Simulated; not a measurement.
# Simulated STM of Pt(110) with every third atom of each close-packed row removed

Wanted: filled- and empty-state images of Pt(110) with every third atom of each close-packed row removed.

Method: plane-wave DFT, PBE-D3(BJ), built-in PAW, in the first sound run; inputs show where later runs differ.

Report form: the programs' logs are mostly left out.

## 1. Set-up

The cell holds 14 atoms: 14 Pt. Cell: a = 3.920 Å, b = 8.316 Å, c = 22.544 Å, α = 90.0°, β = 90.0°, γ = 90.0°. Vacuum lies along c.

## 2. Relaxation

The structure is relaxed first, because levels and dipoles at a surface follow the positions of the outer atoms.

Input file input.yaml:

```yaml
crystal:
  lattice:
    - [3.92, 0.0, 0.0]
    - [0.0, 8.3155757468, 0.0]
    - [0.0, 0.0, 22.5437171645]
  atoms:
    - { symbol: Pt, position: [0.0, 0.0, 0.3770451846] }
    - { symbol: Pt, position: [0.0, 0.33333333, 0.3770451846] }
    - { symbol: Pt, position: [0.0, 0.66666667, 0.3770451846] }
    - { symbol: Pt, position: [0.5, 0.16666667, 0.4385225923] }
    - { symbol: Pt, position: [0.5, 0.5, 0.4385225923] }
    - { symbol: Pt, position: [0.5, 0.83333333, 0.4385225923] }
    - { symbol: Pt, position: [0.0, 0.0, 0.5] }
    - { symbol: Pt, position: [0.0, 0.33333333, 0.5] }
    - { symbol: Pt, position: [0.0, 0.66666667, 0.5] }
    - { symbol: Pt, position: [0.5, 0.16666667, 0.5614774077] }
    - { symbol: Pt, position: [0.5, 0.5, 0.5614774077] }
    - { symbol: Pt, position: [0.5, 0.83333333, 0.5614774077] }
    - { symbol: Pt, position: [0.0, 0.0, 0.6229548154] }
    - { symbol: Pt, position: [0.0, 0.33333333, 0.6229548154] }
kpoints:
  mp_grid: { grid: [7, 4, 1] }
hamiltonian:
  xc: pbe
  dispersion: d3bj
scf:
  occupations: { method: fermi_dirac, width: 0.1 }
  convergence: { dr2_threshold: 1.0e-08 }
efield:
  axis: 3
  dipole_correction: true
  ramp_position: 0.97
  ramp_width: 0.06
relax:
  f_tol: 0.015
  max_steps: 90
  constraints: [{ sites: [0, 1, 2, 3, 4, 5] }]
output:
  write_potential: true
  write_density: true
  volumetric_format: npy
```

The run is started by

```sh
$ dft run input.yaml --threads 4 --pin off --max-ram 6144MiB --backend cpu --events-out ev --progress --plain --runs-dir out
```

The job ended after 3.1 min (4 threads of Arm Neoverse V2, shared host; peak memory 2.5 GiB).

Relaxation path:

```tsv
step	energy less that of the first step (eV)	largest force component (eV/Å)
1	0.0000	1.1611
2	-0.3291	0.9957
3	-0.4288	0.1158
4	-0.4305	0.0317
5	-0.4306	0.0071
```

The run keeps the 4 symmetry operations that it works with, so distortions that break them were not tested.

The atoms that moved most (Å):

```tsv
atom	dx	dy	dz	length
Pt11	0.000	0.065	0.150	0.163
Pt12	0.000	-0.065	0.150	0.163
Pt14	0.000	0.018	-0.158	0.159
Pt13	0.000	-0.018	-0.158	0.159
Pt9	0.000	0.000	0.151	0.151
Pt10	0.000	0.000	0.056	0.056
Pt8	0.000	0.022	-0.037	0.044
Pt7	0.000	-0.022	-0.037	0.044
```

Numbers from this step:

- energy at zero smearing: -175321.1260 eV
- work function, upper face: 5.113 eV
- work function, lower face: 5.227 eV
- dipole along the normal: 0.02058 e·Å
- step between the vacuum levels: -0.1142 eV

The relaxation took 5 steps and lowered the energy by 0.43 eV; the largest force on the free atoms ends at 0.0071 eV/Å.

The work function of the upper face is 5.11 eV.

## 3. Images and spectra

This step: plane-wave DFT, PBE-D3(BJ), built-in PAW; Tersoff-Hamann images.

In the Tersoff-Hamann model the current follows the density of the states between the Fermi level and the bias, at the tip's place. That density is a faint tail, so the mesh is dense, empty bands are added and converged tightly, and narrow windows give the spectrum.

Input file input.yaml:

```yaml
crystal:
  lattice:
    - [3.92, 0.0, 0.0]
    - [0.0, 8.3155757468, 0.0]
    - [0.0, 0.0, 22.5437171645]
  atoms:
    - { symbol: Pt, position: [0.0, 1.7e-09, 0.3770451846] }
    - { symbol: Pt, position: [0.0, 0.3333333317, 0.3770451846] }
    - { symbol: Pt, position: [0.0, 0.6666666667, 0.3770451846] }
    - { symbol: Pt, position: [0.5, 0.1666666667, 0.4385225923] }
    - { symbol: Pt, position: [0.5, 0.5000000017, 0.4385225923] }
    - { symbol: Pt, position: [0.5, 0.8333333317, 0.4385225923] }
    - { symbol: Pt, position: [0.0, -0.0026989838, 0.4983367347] }
    - { symbol: Pt, position: [0.0, 0.3360323171, 0.4983367347] }
    - { symbol: Pt, position: [0.0, 0.6666666667, 0.5067141992] }
    - { symbol: Pt, position: [0.5, 0.1666666667, 0.5639470446] }
    - { symbol: Pt, position: [0.5, 0.5078347059, 0.5681184204] }
    - { symbol: Pt, position: [0.5, 0.8254986274, 0.5681184204] }
    - { symbol: Pt, position: [0.0, -0.002216934, 0.6159580164] }
    - { symbol: Pt, position: [0.0, 0.3355502674, 0.6159580164] }
kpoints:
  mp_grid: { grid: [16, 8, 1] }
hamiltonian:
  xc: pbe
  dispersion: d3bj
scf:
  occupations: { method: fermi_dirac, width: 0.05 }
  convergence: { dr2_threshold: 1.0e-09 }
  n_extra_bands: 28
efield:
  axis: 3
  dipole_correction: true
  ramp_position: 0.97
  ramp_width: 0.06
output:
  band_densities:
    - { e_range: [-0.2, 0] }
    - { e_range: [-0.7, 0] }
    - { e_range: [-1.5, 0] }
    - { e_range: [0, 0.2] }
    - { e_range: [0, 0.7] }
    - { e_range: [0, 1.5] }
    - { e_range: [-2.0, -1.8] }
    - { e_range: [-1.8, -1.6] }
    - { e_range: [-1.6, -1.4] }
    - { e_range: [-1.4, -1.2] }
    - { e_range: [-1.2, -1.0] }
    - { e_range: [-1.0, -0.8] }
    - { e_range: [-0.8, -0.6] }
    - { e_range: [-0.6, -0.4] }
    - { e_range: [-0.4, -0.2] }
    - { e_range: [0.2, 0.4] }
    - { e_range: [0.4, 0.6] }
    - { e_range: [0.6, 0.8] }
    - { e_range: [0.8, 1.0] }
    - { e_range: [1.0, 1.2] }
    - { e_range: [1.2, 1.4] }
    - { e_range: [1.4, 1.6] }
    - { e_range: [1.6, 1.8] }
    - { e_range: [1.8, 2.0] }
  band_residual_tolerance: 0.0001
  dos: { projected: true, e_range: [-5, 4] }
  write_potential: true
  write_density: true
  volumetric_format: npy
```

Elapsed: 3.6 min, on 4 threads; peak memory 4.3 GiB.

This step gave:

```yaml
energy_at_zero_smearing: -175321.0992 eV
work_function_upper_face: 5.082 eV
work_function_lower_face: 5.219 eV
dipole_along_the_normal: 0.02474 e·Å
decay_constant_at_minus_0p2_v: 1.350 Å⁻¹
decay_constant_at_minus_0p7_v: 1.346 Å⁻¹
decay_constant_at_minus_1p5_v: 1.354 Å⁻¹
decay_constant_at_plus_0p2_v: 1.158 Å⁻¹
decay_constant_at_plus_0p7_v: 1.154 Å⁻¹
decay_constant_at_plus_1p5_v: 1.152 Å⁻¹
step_between_the_vacuum_levels: -0.1373 eV
```

Tip height over the top atom over a1 and a2. Constant current at the density 1.362e-04 e/Å^3, sample bias +1.5 V.

Ten even steps from '0' (2.82 Å) to '9' (3.74 Å), each cell a mean:
```
999999888877777777888899999
998888887777666677778888889
887777776666555566667777778
666665555444444444455556666
444444433332222223333444444
222222211111111111111222222
111110000000000000000001111
111110000000000000000001111
222222221111111111112222222
444444433333222233333444444
666666555544444444555566666
888777776666655666667777788
999888887777666677778888899
999999888877777777888899999
999999988887777778888999999
999999988887777778888999999
999999888877777777888899999
999999888877777777888899999
999999888877777777888899999
999999988887777778888999999
999999988887777778888999999
999999988887777778888999999
```
Columns: a1 from 0 to 0.963; rows upwards: a2 from 0 to 0.967.

Tip height over the top atom over a1 and a2. Constant current at the density 9.902e-06 e/Å^3, sample bias -0.2 V.

Values in Å, 12 rows by 16 columns, each cell a mean:
```
3.78 3.77 3.73 3.67 3.59 3.49 3.38 3.28 3.26 3.31 3.43 3.53 3.62 3.70 3.75 3.78
3.59 3.57 3.54 3.47 3.39 3.29 3.17 3.07 3.05 3.11 3.22 3.33 3.43 3.50 3.55 3.58
3.16 3.15 3.11 3.04 2.96 2.86 2.75 2.66 2.64 2.69 2.79 2.90 2.99 3.08 3.13 3.16
2.60 2.59 2.56 2.51 2.46 2.40 2.35 2.32 2.32 2.33 2.37 2.42 2.48 2.53 2.57 2.60
2.82 2.81 2.77 2.71 2.64 2.56 2.48 2.43 2.42 2.45 2.51 2.59 2.67 2.74 2.79 2.82
3.36 3.34 3.31 3.24 3.15 3.05 2.93 2.84 2.82 2.87 2.98 3.09 3.19 3.27 3.32 3.35
3.69 3.67 3.64 3.57 3.49 3.39 3.28 3.18 3.16 3.21 3.33 3.43 3.53 3.61 3.65 3.68
3.82 3.81 3.77 3.71 3.63 3.53 3.42 3.32 3.30 3.35 3.46 3.57 3.66 3.74 3.79 3.81
3.84 3.82 3.79 3.72 3.64 3.54 3.42 3.33 3.30 3.36 3.47 3.58 3.68 3.75 3.80 3.83
3.80 3.79 3.75 3.69 3.60 3.50 3.38 3.29 3.26 3.32 3.43 3.54 3.64 3.72 3.77 3.80
3.82 3.80 3.76 3.70 3.62 3.52 3.40 3.30 3.28 3.33 3.45 3.56 3.65 3.73 3.78 3.81
3.84 3.83 3.79 3.73 3.65 3.55 3.43 3.34 3.31 3.37 3.48 3.59 3.68 3.76 3.81 3.84
```
Columns: a1 from 0 to 0.963; rows upwards: a2 from 0 to 0.967.

Tip height over the top atom over a1 and a2. Constant current at the density 2.333e-05 e/Å^3, sample bias -0.7 V.

Ten even steps from '_' (2.64 Å) to '@' (3.77 Å), each cell a mean:
```
@@@@@@@@@@@@%%%%%%%%################%%%%%%%%@@@@@@@@@@
@@@@%%%%%%%%%%%%########********########%%%%%%%%%%%%@@
%%%%%%##########********++++++++********##########%%%%
************++++++++================++++++++**********
++==============--------::::::::--------==============
::::::::::::::............................::::::::::::
______________________________________________________
....________________________________________________..
----::::::::::::........................::::::::::::--
++++++==========--------::::::::--------==========++++
**************++++++================++++++************
%%%%%%%%########********++++++++********########%%%%%%
@@@@@@%%%%%%%%%%########********########%%%%%%%%%%@@@@
@@@@@@@@@@@@%%%%%%%%################%%%%%%%%@@@@@@@@@@
@@@@@@@@@@@@@@%%%%%%%%############%%%%%%%%@@@@@@@@@@@@
@@@@@@@@@@@@@@%%%%%%%%############%%%%%%%%@@@@@@@@@@@@
@@@@@@@@@@@@@@%%%%%%################%%%%%%@@@@@@@@@@@@
@@@@@@@@@@@@%%%%%%%%################%%%%%%%%@@@@@@@@@@
@@@@@@@@@@@@%%%%%%%%################%%%%%%%%@@@@@@@@@@
@@@@@@@@@@@@@@%%%%%%################%%%%%%@@@@@@@@@@@@
@@@@@@@@@@@@@@%%%%%%%%############%%%%%%%%@@@@@@@@@@@@
@@@@@@@@@@@@@@%%%%%%%%############%%%%%%%%@@@@@@@@@@@@
```
Columns: a1 from 0 to 0.963; rows upwards: a2 from 0 to 0.967.

Tip height over the top atom over a1 and a2. Constant current at the density 4.895e-05 e/Å^3, sample bias -1.5 V.

Ten even steps from '_' (2.93 Å) to '@' (3.74 Å), each cell a mean:
```
@@@@@@@@%%%%%%%%######************######%%%%%%%%@@@@@@
%%%%%%%%%%%%######********************######%%%%%%%%%%
############******++++++++++++++++++++******##########
****++++++++++++========--------========++++++++++++**
==========--------::::::::::::::::::::--------========
::::::::................________................::::::
______________________________________________________
______________________________________________________
::::::::::::................................::::::::::
==========----------::::::::::::::::----------========
******++++++++++========--------========++++++++++****
############********++++++++++++++++********##########
%%%%%%%%%%%%######********************######%%%%%%%%%%
@@@@@@@@@@%%%%%%######************######%%%%%%@@@@@@@@
@@@@@@@@@@@@%%%%%%########****########%%%%%%@@@@@@@@@@
@@@@@@@@@@@@%%%%%%######********######%%%%%%@@@@@@@@@@
@@@@@@@@@@@@%%%%%%######********######%%%%%%@@@@@@@@@@
@@@@@@@@@@@@%%%%%%####************####%%%%%%@@@@@@@@@@
@@@@@@@@@@@@%%%%%%####************####%%%%%%@@@@@@@@@@
@@@@@@@@@@@@%%%%%%######********######%%%%%%@@@@@@@@@@
@@@@@@@@@@@@%%%%%%######********######%%%%%%@@@@@@@@@@
@@@@@@@@@@@@%%%%%%########****########%%%%%%@@@@@@@@@@
```
Columns: a1 from 0 to 0.963; rows upwards: a2 from 0 to 0.967.

Density over a1 and a2. Constant height 3.5 Å over the top atom, sample bias -1.5 V.

Values in units of 1e-5 e/Å³, 12 rows by 16 columns, each cell a mean:
```
8.0 7.8 7.4 6.7 6.0 5.3 4.7 4.4 4.3 4.5 5.0 5.6 6.3 7.0 7.6 7.9
5.3 5.2 4.9 4.6 4.1 3.8 3.4 3.2 3.2 3.3 3.5 3.9 4.3 4.7 5.1 5.3
2.7 2.6 2.5 2.4 2.3 2.1 2.0 1.9 1.9 1.9 2.0 2.2 2.3 2.5 2.6 2.7
1.5 1.5 1.5 1.4 1.4 1.3 1.3 1.3 1.3 1.3 1.3 1.4 1.4 1.4 1.5 1.5
1.8 1.8 1.8 1.7 1.6 1.6 1.5 1.5 1.5 1.5 1.5 1.6 1.7 1.7 1.8 1.8
3.6 3.5 3.4 3.1 2.9 2.7 2.5 2.4 2.3 2.4 2.6 2.8 3.0 3.2 3.4 3.5
6.5 6.3 6.0 5.5 5.0 4.5 4.0 3.8 3.7 3.8 4.2 4.6 5.2 5.7 6.2 6.4
8.9 8.6 8.1 7.3 6.5 5.8 5.1 4.7 4.6 4.8 5.4 6.1 6.9 7.7 8.3 8.8
9.7 9.4 8.8 7.9 6.9 6.0 5.3 4.8 4.7 5.0 5.6 6.4 7.3 8.3 9.1 9.6
9.4 9.1 8.5 7.6 6.6 5.8 5.0 4.5 4.4 4.7 5.3 6.1 7.0 8.0 8.8 9.3
9.6 9.3 8.7 7.7 6.8 5.9 5.1 4.6 4.5 4.8 5.4 6.2 7.1 8.2 8.9 9.4
9.6 9.3 8.8 7.9 6.9 6.1 5.3 4.9 4.8 5.0 5.6 6.4 7.3 8.3 9.0 9.5
```
Columns: a1 from 0 to 0.963; rows upwards: a2 from 0 to 0.967.

The local density of states 4 A over the top atom by energy, zero at the Fermi level; values in e/(Å³ eV):

```tsv
energy (eV)	mean over the cell	over Pt (atom 13)
-1.90	3.0e-6	5.1e-6
-1.70	2.8e-6	4.5e-6
-1.50	6.2e-6	1.0e-5
-1.30	9.7e-6	1.6e-5
-1.10	8.3e-6	1.3e-5
-0.90	7.3e-6	1.1e-5
-0.70	6.5e-6	1.1e-5
-0.50	7.2e-6	9.9e-6
-0.30	7.1e-6	1.3e-5
-0.10	1.3e-5	3.2e-5
0.10	5.6e-5	9.7e-5
0.30	5.3e-5	9.2e-5
0.50	2.4e-5	3.7e-5
0.70	2.3e-5	3.8e-5
0.90	1.5e-5	2.3e-5
1.10	1.5e-5	2.4e-5
1.30	1.4e-5	2.4e-5
1.50	2.6e-5	4.2e-5
1.70	9.8e-6	1.5e-5
1.90	3.8e-5	6.2e-5
```

States from 0 to 0.7 eV. Planar mean of the window's density against height over the top atom:

```tsv
height over the top atom (Å)	planar mean of the window's density (e/Å³)
1.50	0.00699
1.75	0.00428
2.00	0.00255
2.25	0.00150
2.50	8.8e-4
2.75	5.1e-4
3.00	2.9e-4
3.25	1.7e-4
3.50	9.5e-5
3.75	5.3e-5
4.00	3.0e-5
4.25	1.7e-5
4.50	9.3e-6
4.75	5.2e-6
5.00	2.9e-6
5.25	1.6e-6
5.50	8.9e-7
5.75	5.0e-7
6.00	2.8e-7
6.25	1.5e-7
6.50	8.6e-8
6.75	4.8e-8
7.00	2.7e-8
```

Projected DOS per atom over height of the atomic layer and energy from the Fermi level. Layers: Pt3 Pt3 Pt3 Pt3 Pt2 from below.

Ten even steps from '0' (0.15 states/eV) to '9' (2.64 states/eV), each cell a mean:
```
00000
00000
00000
00000
00000
00000
00000
00000
11122
76646
96578
85367
75478
74557
83546
73446
65455
66656
66566
46456
36455
15354
```
Columns: height of the atomic layer (Å) from 8.5 to 13.9 (not evenly spaced); rows upwards: energy from the Fermi level (eV) from -4.97 to 3.92.

Band density in the cb plane at fractional x = 0.000, with atoms of Pt within 0.2 Å of it.

Ten steps, logarithmic in the rise over the least value, from '0' (0.00 Å⁻³) to '9' (0.20 Å⁻³), each cell a mean:
```
00000000001247899962589898527898875310000000
00000000000235688741367875214798654210000000
00000000000112345421124543102566432100000000
00000000000012222210012221001233211000000000
00000000000123566421024554200111100000000000
00000000000235788752136786410000000000000000
00000000001247899862157887531000000000000000
00000000001247899862157887631000000000000000
00000000000246899752146886420000000000000000
00000000000124566531124564210011100000000000
00000000000012222210011221101233211000000000
00000000000112344320123442102566432100000000
00000000000134678741356875214798653210000000
00000000001247889962589888426898875310000000
00000000001357999972599999527999975310000000
00000000001247898862478888426899764210000000
00000000001235677631246764213688543110000000
00000000000122333310013331001244321100000000
00000000000122233210012321000233221100000000
00000000000234666531136654203577532100000000
00000000001246888852368887426799764210000000
00000000001357999972589999528999975310000000
```
Columns run along c (16.0 Å, from fractional 0.13 to 0.84 of the cell), rows up along b (8.3 Å). Atoms in or near the plane, at fractional coordinates: Pt at (0.38, 0.00), Pt at (0.38, 0.33), Pt at (0.38, 0.67), Pt at (0.50, 0.00), Pt at (0.50, 0.34), Pt at (0.51, 0.67), Pt at (0.62, 0.00), Pt at (0.62, 0.34).

Band density in the cb plane at fractional x = 0.000, with atoms of Pt within 0.2 Å of it.

Ten steps, logarithmic in the rise over the least value, from '0' (0.00 × 1e-1 Å⁻³) to '9' (8.35 × 1e-1 Å⁻³), each cell a mean:
```
00000000000246888852378776326888763100000000
00000000000134677641256764214788643100000000
00000000000112344420123432102466431000000000
00000000000112222210011221001233211000000000
00000000001234555431023554210111100000000000
00000000001246788752146776531000000000000000
00000000001358999974268888741000000000000000
00000000001368999974269888742000000000000000
00000000001357888862146776531000000000000000
00000000001234566531024554210011100000000000
00000000000122222210011221101223210000000000
00000000000112334320023332102455431000000000
00000000000124677641246664214788642100000000
00000000000236888852368776326888763100000000
00000000000246889862378887426898864200000000
00000000000236888752257776315898753100000000
00000000000124666531135654213677542100000000
00000000000112333210012321001233221000000000
00000000000112233210012221001222221000000000
00000000000124566531135553113576532100000000
00000000000136788751257776315788753100000000
00000000000246889862378887426898864200000000
```
Columns run along c (16.0 Å, from fractional 0.13 to 0.84 of the cell), rows up along b (8.3 Å). Atoms in or near the plane, at fractional coordinates: Pt at (0.38, 0.00), Pt at (0.38, 0.33), Pt at (0.38, 0.67), Pt at (0.50, 0.00), Pt at (0.50, 0.34), Pt at (0.51, 0.67), Pt at (0.62, 0.00), Pt at (0.62, 0.34).

(Continued in part 2 of 2.)

[Logs are printed without paths, hosts, clocks, repeated set-up lines and the standing remarks that a program may print on its own settings, such as how far it seeks lower states.]

[Hosts, paths, dates, database ids (printed as entryN), source tags and the programs' standing remarks are cut or masked in the printed files.]
